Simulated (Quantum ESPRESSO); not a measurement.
**GaN (F-43m): cell and dielectric tensors by ph.x**

Aim: the relaxed cell of GaN (F-43m) and its electronic and static dielectric tensors, which screen a charged defect from its periodic copies.

Program: Quantum ESPRESSO 7.5. Level of theory: Quantum ESPRESSO plane-wave DFT, PBEsol, GBRV 1.5 PBEsol potentials. Results are calculated unless marked as measured.

## (1) The structure

It takes space group F-43m (No. 216, cubic). Conventional cell: a = 4.498 Å, b = 4.498 Å, c = 4.498 Å, α = 90.00°, β = 90.00°, γ = 90.00°. Nearest to Ga lie 4 N at 1.95 Å. N has 4 Ga at 1.95 Å nearest. Farther neighbours and most contacts between anions are not listed.

## (2) Relaxing cell and atoms

Linear response needs a structure at rest, so cell and atoms are relaxed first, and a last SCF run takes the basis of the final cell.

Contents of pw.in:

```
&CONTROL
  calculation = 'vc-relax'
  prefix = 'pwscf'
  outdir = './tmp'
  pseudo_dir = './pseudo'
  tprnfor = .true.
  tstress = .true.
  disk_io = 'low'
  nstep = 70
  forc_conv_thr = 0.00019
  etot_conv_thr = 0.0001
/
&SYSTEM
  ibrav = 0
  A = 3.18065172
  nat = 2
  ntyp = 2
  ecutwfc = 40
  ecutrho = 324
  nbnd = 16
  occupations = 'fixed'
/
&ELECTRONS
  conv_thr = 2d-09
  electron_maxstep = 100
  mixing_beta = 0.5
/
&IONS
  ion_dynamics = 'bfgs'
/
&CELL
  press_conv_thr = 0.3
/
ATOMIC_SPECIES
Ga    69.7230 ga_pbesol_v1.4.uspp.F.UPF
N     14.0070 n_pbesol_v1.2.uspp.F.UPF
CELL_PARAMETERS alat
   0.0000000000    0.7071067812    0.7071067812
   0.7071067812    0.0000000000    0.7071067812
   0.7071067812    0.7071067812    0.0000000000
ATOMIC_POSITIONS alat
Ga     0.0000000000    0.0000000000    0.0000000000
N      0.3535533906    0.3535533906    0.3535533906
K_POINTS automatic
10 10 10 0 0 0
```

Command:

```sh
$ OMP_NUM_THREADS=1 mpirun -n 4 pw.x -nk 4 -in pw.in > pw.out
```

The log of the run:

```text
[shortened: banners, details of potentials and solvers, and blank lines are left out]
     Message from routine setup:
     using ibrav=0 with symmetry is DISCOURAGED, use correct ibrav instead
     K-points division:     npool     =       4
     G-vector sticks info
     bravais-lattice index     =            0
     lattice parameter (alat)  =       6.0106  a.u.
     unit-cell volume          =     153.5430 (a.u.)^3
     number of atoms/cell      =            2
     number of atomic types    =            2
     number of electrons       =        24.00
     number of Kohn-Sham states=           16
     kinetic-energy cutoff     =      40.0000  Ry
     charge density cutoff     =     324.0000  Ry
     scf convergence threshold =      2.0E-09
     mixing beta               =       0.5000
     number of iterations used =            8  plain     mixing
     energy convergence thresh.=      1.0E-04
     force convergence thresh. =      1.9E-04
     press convergence thresh. =      3.0E-01
     Exchange-correlation= SLA  PW   PSX  PSC
                           (   1   4  10   8   0   0   0)
     nstep                     =           70
     crystal axes: (cart. coord. in units of alat)
               a(1) = (   0.000000   0.707107   0.707107 )
               a(2) = (   0.707107   0.000000   0.707107 )
               a(3) = (   0.707107   0.707107   0.000000 )
     PseudoPot. # 1 for Ga read from file:
     ga_pbesol_v1.4.uspp.F.UPF
     Pseudo is Ultrasoft + core correction, Zval = 19.0
[...]
PseudoPot. # 2 for N  read from file:
     n_pbesol_v1.2.uspp.F.UPF
     Pseudo is Ultrasoft + core correction, Zval =  5.0
     atomic species   valence    mass     pseudopotential
     Ga               19.00    69.72300     Ga( 1.00)
     N                 5.00    14.00700     N ( 1.00)
     24 Sym. Ops. (no inversion) found
     site n.     atom                  positions (alat units)
         1        Ga     tau(   1) = (   0.0000000   0.0000000   0.0000000  )
         2        N      tau(   2) = (   0.3535534   0.3535534   0.3535534  )
     number of k points=    47
                       cart. coord. in units 2pi/alat
        k(    1) = (   0.0000000   0.0000000   0.0000000), wk =   0.0020000
        k(    2) = (   0.0707107   0.0707107  -0.0707107), wk =   0.0160000
[...]
Dense  grid:    15089 G-vectors     FFT dimensions: (  36,  36,  36)
     Smooth grid:     5209 G-vectors     FFT dimensions: (  25,  25,  25)
     starting charge      23.0000, renormalised to      24.0000
     Self-consistent Calculation
     iteration #  1     ecut=    40.00 Ry     beta= 0.50
     total energy              =    -432.59952077 Ry
     estimated scf accuracy    <       5.49277394 Ry
     iteration #  2     ecut=    40.00 Ry     beta= 0.50
[...]
total energy              =    -435.16717352 Ry
     estimated scf accuracy    <       0.00000032 Ry
     iteration #  9     ecut=    40.00 Ry     beta= 0.50
[...]
k = 0.0000 0.0000 0.0000 (   645 PWs)   bands (ev):
   -81.6950 -81.6950 -81.6950  -5.1870  -2.6215  -2.6215  -2.6215  -2.2884
    -2.2884  10.7933  10.7933  10.7933  12.5149  21.0418  21.0418  21.0418
          k = 0.0707 0.0707-0.0707 (   646 PWs)   bands (ev):
   -81.6954 -81.6950 -81.6950  -5.0723  -2.6075  -2.6075  -2.5844  -2.2897
    -2.2897   9.6870  10.6843  10.6843  13.3708  20.5340  21.2086  21.2086
     [... the bands of further k-points are left out ...]
     highest occupied, lowest unoccupied level (ev):    10.7933   12.5149
!    total energy              =    -435.16717360 Ry
     estimated scf accuracy    <          1.4E-09 Ry
[...]
convergence has been achieved in   9 iterations
     Forces acting on atoms (cartesian axes, Ry/au):
     atom    1 type  1   force =     0.00000000    0.00000000   -0.00000000
     atom    2 type  2   force =     0.00000000    0.00000000    0.00000000
     Total force =     0.000000     Total SCF correction =     0.000000
          total   stress  (Ry/bohr**3)                   (kbar)     P=       -2.77
  -0.00001886   0.00000000   0.00000000           -2.77        0.00        0.00
   0.00000000  -0.00001886   0.00000000            0.00       -2.77        0.00
[...]
number of scf cycles    =   1
     number of bfgs steps    =   0
     enthalpy           new  =    -435.1671735957 Ry
     new trust radius        =       0.0011682318 bohr
[...]
new unit-cell volume =    153.32594 a.u.^3 (    22.72056 Ang^3 )
[...]
CELL_PARAMETERS (alat=  6.01056065)
   0.000000000   0.706773455   0.706773455
   0.706773455   0.000000000   0.706773455
[...]
ATOMIC_POSITIONS (alat)
Ga               0.0000000000        0.0000000000       -0.0000000000
N                0.3533867277        0.3533867277        0.3533867277
[...]
Self-consistent Calculation
[...]
k = 0.0000 0.0000 0.0000 (   645 PWs)   bands (ev):
[...]
k = 0.0708 0.0708-0.0708 (   646 PWs)   bands (ev):
[...]
[... the bands of further k-points are left out ...]
     highest occupied, lowest unoccupied level (ev):    10.8332   12.5701
!    total energy              =    -435.16717677 Ry
[...]
convergence has been achieved in   5 iterations
     Forces acting on atoms (cartesian axes, Ry/au):
[...]
Total force =     0.000000     Total SCF correction =     0.000000
          total   stress  (Ry/bohr**3)                   (kbar)     P=        1.01
[...]
number of scf cycles    =   3
     number of bfgs steps    =   2
     enthalpy           old  =    -435.1671768428 Ry
     enthalpy           new  =    -435.1671767706 Ry
     CASE: enthalpy          _new > enthalpy          _old
     new trust radius        =       0.0003873131 bohr
[...]
new unit-cell volume =    153.25400 a.u.^3 (    22.70990 Ang^3 )
[...]
CELL_PARAMETERS (alat=  6.01056065)
[...]
ATOMIC_POSITIONS (alat)
[...]
Self-consistent Calculation
[...]
End of self-consistent calculation
          k = 0.0000 0.0000 0.0000 (   645 PWs)   bands (ev):
   -81.6631 -81.6631 -81.6631  -5.1722  -2.5922  -2.5922  -2.5922  -2.2571
    -2.2571  10.8245  10.8245  10.8245  12.5580  21.0846  21.0846  21.0846
          k = 0.0708 0.0708-0.0708 (   646 PWs)   bands (ev):
   -81.6635 -81.6630 -81.6630  -5.0571  -2.5780  -2.5780  -2.5552  -2.2584
    -2.2584   9.7190  10.7153  10.7153  13.4125  20.5768  21.2518  21.2518
     [... the bands of further k-points are left out ...]
     highest occupied, lowest unoccupied level (ev):    10.8245   12.5580
!    total energy              =    -435.16715819 Ry
[...]
The total energy is the sum of the following terms:
     one-electron contribution =    -336.16211177 Ry
     hartree contribution      =     180.73986168 Ry
     xc contribution           =     -53.47632115 Ry
     ewald contribution        =    -226.26858696 Ry
     convergence has been achieved in  11 iterations
     Forces acting on atoms (cartesian axes, Ry/au):
     atom    1 type  1   force =    -0.00000000    0.00000000   -0.00000000
     atom    2 type  2   force =    -0.00000000    0.00000000   -0.00000000
     Total force =     0.000000     Total SCF correction =     0.000000
          total   stress  (Ry/bohr**3)                   (kbar)     P=        0.01
   0.00000007  -0.00000000  -0.00000000            0.01       -0.00       -0.00
  -0.00000000   0.00000007  -0.00000000           -0.00        0.01       -0.00
[...]
JOB DONE.
```

Run time: 10 s. Hardware: 4 MPI ranks of Arm Neoverse V1, shared host; peak memory 0.26 GiB; 40 s of CPU time.

The volume goes from 22.75 to 22.71 Å³, a change of -0.2 %.

## (3) Response to a field and to displacements

After an SCF run on the relaxed cell, ph.x solves the response to a uniform field (electronic tensor, Born charges) and to each displacement at the zone centre; dynmat.x imposes the sum rule and adds the polar modes' share, which gives the static tensor.

Contents of pw.in:

```
&CONTROL
  calculation = 'scf'
  prefix = 'pwscf'
  outdir = './tmp'
  pseudo_dir = './pseudo'
  tprnfor = .true.
  disk_io = 'low'
/
&SYSTEM
  ibrav = 0
  A = 3.17865509
  nat = 2
  ntyp = 2
  ecutwfc = 40
  ecutrho = 324
  nbnd = 16
  occupations = 'fixed'
/
&ELECTRONS
  conv_thr = 2d-09
  electron_maxstep = 100
  mixing_beta = 0.5
/
ATOMIC_SPECIES
Ga    69.7230 ga_pbesol_v1.4.uspp.F.UPF
N     14.0070 n_pbesol_v1.2.uspp.F.UPF
CELL_PARAMETERS alat
   0.0000000000    0.7071067817    0.7071067817
   0.7071067817    0.0000000000    0.7071067817
   0.7071067817    0.7071067817    0.0000000000
ATOMIC_POSITIONS alat
Ga     0.0000000000    0.0000000000    0.0000000000
N      0.3535533908    0.3535533908    0.3535533908
K_POINTS automatic
10 10 10 0 0 0
```

Contents of ph.in:

```
dielectric tensors
&INPUTPH
  prefix = 'pwscf'
  outdir = './tmp'
  tr2_ph = 1d-15
  epsil = .true.
  trans = .true.
  fildyn = 'dyn'
  alpha_mix(1) = 0.5
/
0.0 0.0 0.0
```

Contents of dynmat.in:

```
&INPUT
  fildyn = 'dyn'
  asr = 'crystal'
  lperm = .true.
/
```

Command:

```sh
$ OMP_NUM_THREADS=1 mpirun -n 4 pw.x -nk 4 -in pw.in > pw.out
$ OMP_NUM_THREADS=1 mpirun -n 4 ph.x -nk 4 -in ph.in > ph.out
$ OMP_NUM_THREADS=1 dynmat.x -in dynmat.in > dynmat.out
```

The log of the run:

```text
[shortened: banners, details of potentials and solvers, and blank lines are left out]
[banner, memory and clock lines left out]
     ./tmp/pwscf.save/
     IMPORTANT: XC functional enforced from input :
     Exchange-correlation= PBESOL
                           (   1   4  10   8   0   0   0)
     Any further DFT definition will be discarded
     Please, verify this is what you really want
     G-vector sticks info
     Number and degeneracy of irreps per q-point
       N         xq(1)         xq(2)         xq(3)   N irreps
       1   0.000000000   0.000000000   0.000000000       2
        3   3
     Calculation of q =    0.0000000   0.0000000   0.0000000
     dielectric tensors
     bravais-lattice index     =            0
     lattice parameter (alat)  =       6.0068  a.u.
     unit-cell volume          =     153.2540 (a.u.)^3
     number of atoms/cell      =            2
     number of atomic types    =            2
     kinetic-energy cut-off    =      40.0000  Ry
     charge density cut-off    =     324.0000  Ry
     convergence threshold     =      1.0E-15
     beta                      =       0.5000
     number of iterations used =            4
     Exchange-correlation= PBESOL
                           (   1   4  10   8   0   0   0)
     crystal axes: (cart. coord. in units of alat)
               a(1) = (  0.0000  0.7071  0.7071 )
               a(2) = (  0.7071  0.0000  0.7071 )
               a(3) = (  0.7071  0.7071  0.0000 )
     Atoms inside the unit cell:
     site n.  atom      mass           positions (alat units)
        1  Ga     69.7230   tau(    1) = (    0.00000    0.00000    0.00000  )
        2  N      14.0070   tau(    2) = (    0.35355    0.35355    0.35355  )
     Computing dynamical matrix for
                    q = (   0.0000000   0.0000000   0.0000000 )
     25 Sym.Ops. (with q -> -q+G )
     G cutoff =  296.1214  (  15089 G-vectors)     FFT grid: ( 36, 36, 36)
     G cutoff =  146.2328  (   5209 G-vectors)  smooth grid: ( 25, 25, 25)
     number of k points=    47
                       cart. coord. in units 2pi/alat
        k(    1) = (   0.0000000   0.0000000   0.0000000), wk =   0.0020000
        k(    2) = (   0.0707107   0.0707107  -0.0707107), wk =   0.0160000
[...]
PseudoPot. # 1 for Ga read from file:
     ga_pbesol_v1.4.uspp.F.UPF
     Pseudo is Ultrasoft + core correction, Zval = 19.0
[...]
PseudoPot. # 2 for N  read from file:
     n_pbesol_v1.2.uspp.F.UPF
     Pseudo is Ultrasoft + core correction, Zval =  5.0
     Mode symmetry, T_d (-43m)  point group:
     Electric field:
     Dielectric constant
     Born effective charges as d Force / d E
     Atomic displacements:
     There are    2 irreducible representations
     Representation     1      3 modes -  To be done
     Representation     2      3 modes -  To be done
     Alpha used in Ewald sum =   2.8000
     Electric Fields Calculation
      thresh= 1.000E-02 alpha_mix =  0.500 |ddv_scf|^2 =  3.190E-08
      thresh= 1.786E-05 alpha_mix =  0.500 |ddv_scf|^2 =  4.278E-09
      thresh= 6.540E-06 alpha_mix =  0.500 |ddv_scf|^2 =  1.128E-10
      thresh= 1.062E-06 alpha_mix =  0.500 |ddv_scf|^2 =  3.385E-12
      thresh= 1.840E-07 alpha_mix =  0.500 |ddv_scf|^2 =  1.633E-14
      thresh= 1.278E-08 alpha_mix =  0.500 |ddv_scf|^2 =  1.638E-15
      thresh= 4.047E-09 alpha_mix =  0.500 |ddv_scf|^2 =  4.217E-17
     End of electric fields calculation
          Dielectric constant in cartesian axis
          (       6.013943740       0.000000000       0.000000000 )
          (       0.000000000       6.013943740       0.000000000 )
          (       0.000000000       0.000000000       6.013943740 )
          Effective charges (d Force / dE) in cartesian axis without acoustic sum rule applied (asr)
           atom    1  Ga    Mean Z*:        2.66199
      Ex  (        2.66199        0.00000       -0.00000 )
      Ey  (        0.00000        2.66199        0.00000 )
      Ez  (       -0.00000        0.00000        2.66199 )
           atom    2  N     Mean Z*:       -2.65973
      Ex  (       -2.65973        0.00000        0.00000 )
      Ey  (        0.00000       -2.65973        0.00000 )
      Ez  (        0.00000        0.00000       -2.65973 )
          Effective charges Sum: Mean:        0.00226
              0.00226        0.00000        0.00000
              0.00000        0.00226        0.00000
[...]
Effective charges (d Force / dE) in cartesian axis with asr applied:
           atom    1  Ga    Mean Z*:        2.66086
      E*x (        2.66086        0.00000       -0.00000 )
      E*y (        0.00000        2.66086        0.00000 )
      E*z (       -0.00000        0.00000        2.66086 )
           atom    2  N     Mean Z*:       -2.66086
      E*x (       -2.66086       -0.00000        0.00000 )
      E*y (       -0.00000       -2.66086       -0.00000 )
      E*z (        0.00000       -0.00000       -2.66086 )
     Representation #   1 modes #   1   2   3
     Self-consistent Calculation
[...]
Self-consistent Calculation
      thresh= 1.000E-02 alpha_mix =  0.500 |ddv_scf|^2 =  1.653E-05
      thresh= 4.065E-04 alpha_mix =  0.500 |ddv_scf|^2 =  1.955E-06
      thresh= 1.398E-04 alpha_mix =  0.500 |ddv_scf|^2 =  1.017E-08
      thresh= 1.008E-05 alpha_mix =  0.500 |ddv_scf|^2 =  7.353E-11
      thresh= 8.575E-07 alpha_mix =  0.500 |ddv_scf|^2 =  6.730E-12
      thresh= 2.594E-07 alpha_mix =  0.500 |ddv_scf|^2 =  3.294E-13
      thresh= 5.739E-08 alpha_mix =  0.500 |ddv_scf|^2 =  3.030E-15
      thresh= 5.505E-09 alpha_mix =  0.500 |ddv_scf|^2 =  2.083E-17
     End of self-consistent calculation
     Convergence has been achieved
     Number of q in the star =    1
     List of q in the star:
          1   0.000000000   0.000000000   0.000000000
          Dielectric constant in cartesian axis
          (       6.013943740       0.000000000       0.000000000 )
          (       0.000000000       6.013943740       0.000000000 )
          (       0.000000000       0.000000000       6.013943740 )
          Effective charges (d Force / dE) in cartesian axis without acoustic sum rule applied (asr)
           atom    1  Ga    Mean Z*:        2.66199
      Ex  (        2.66199        0.00000       -0.00000 )
      Ey  (        0.00000        2.66199        0.00000 )
      Ez  (       -0.00000        0.00000        2.66199 )
           atom    2  N     Mean Z*:       -2.65973
      Ex  (       -2.65973        0.00000        0.00000 )
      Ey  (        0.00000       -2.65973        0.00000 )
      Ez  (        0.00000        0.00000       -2.65973 )
          Effective charges Sum: Mean:        0.00226
              0.00226        0.00000        0.00000
              0.00000        0.00226        0.00000
[...]
Effective charges (d Force / dE) in cartesian axis with asr applied:
           atom    1  Ga    Mean Z*:        2.66086
      E*x (        2.66086        0.00000       -0.00000 )
      E*y (        0.00000        2.66086        0.00000 )
      E*z (       -0.00000        0.00000        2.66086 )
           atom    2  N     Mean Z*:       -2.66086
      E*x (       -2.66086       -0.00000        0.00000 )
      E*y (       -0.00000       -2.66086       -0.00000 )
      E*z (        0.00000       -0.00000       -2.66086 )
     Diagonalizing the dynamical matrix
     q = (    0.000000000   0.000000000   0.000000000 )
 **************************************************************************
     freq (    1) =      -0.082242 [THz] =      -2.743302 [cm-1]
     freq (    2) =      -0.082242 [THz] =      -2.743302 [cm-1]
     freq (    3) =      -0.082242 [THz] =      -2.743302 [cm-1]
     freq (    4) =      16.160623 [THz] =     539.060349 [cm-1]
     freq (    5) =      16.160623 [THz] =     539.060349 [cm-1]
     freq (    6) =      16.160623 [THz] =     539.060349 [cm-1]
 **************************************************************************
     Mode symmetry, T_d (-43m)  point group:
     freq (   1-   3) =         -2.7  [cm-1]   --> T_2  G_15 P_4   I+R
     freq (   4-   6) =        539.1  [cm-1]   --> T_2  G_15 P_4   I+R
     INITIALIZATION:
     DIELECTRIC CONSTANT AND EFFECTIVE CHARGES:
     DYNAMICAL MATRIX:
      Additional routines
```

The job ended after 64 s (4 MPI ranks; peak memory 0.31 GiB).

dynmat.x ends with

```
# mode   [cm-1]    [THz]      IR
    1      0.00    0.0000    0.0000
    2      0.00    0.0000    0.0000
    3      0.00    0.0000    0.0000
    4    538.92   16.1565   14.0047
    5    538.92   16.1565   14.0047
    6    538.92   16.1565   14.0047

Electronic dielectric permittivity tensor (relative, adimensional)
         6.013944    0.000000    0.000000
         0.000000    6.013944    0.000000
         0.000000    0.000000    6.013944

 ... with zone-center polar mode contributions
        10.542464    0.000000    0.000000
        -0.000000   10.542464   -0.000000
         0.000000   -0.000000   10.542464
```

Electronic dielectric tensor:

```
6.01 0.00 0.00
0.00 6.01 0.00
0.00 0.00 6.01
```

Static dielectric tensor:

```
10.54  0.00  0.00
 0.00 10.54  0.00
 0.00  0.00 10.54
```

Optical modes at the zone centre without the long-range field (cm⁻¹): 539, 539, 539.

## (4) Results

```json
{
  "electronic dielectric constant, mean": "6.01",
  "static dielectric constant, mean": "10.54",
  "lowest optical mode": "539 cm⁻¹",
  "highest optical mode without the long-range field": "539 cm⁻¹"
}
```

The electrons alone screen by 6.01 on average and the ions raise this to 10.54, so the ions give 43 % of the static constant. All optical modes are real, so the cell is stable against zone-centre distortions; other wavevectors weren't tested. A semilocal functional tends to give too large an electronic constant, the mesh wasn't converged for it, and all is harmonic and at 0 K.

[Logs are printed without paths, hosts, clocks, repeated set-up lines and the standing remarks that a program may print on its own settings, such as how far it seeks lower states.]

[Hosts, paths, dates, database ids (printed as entryN), source tags and the programs' standing remarks are cut or masked in the printed files.]
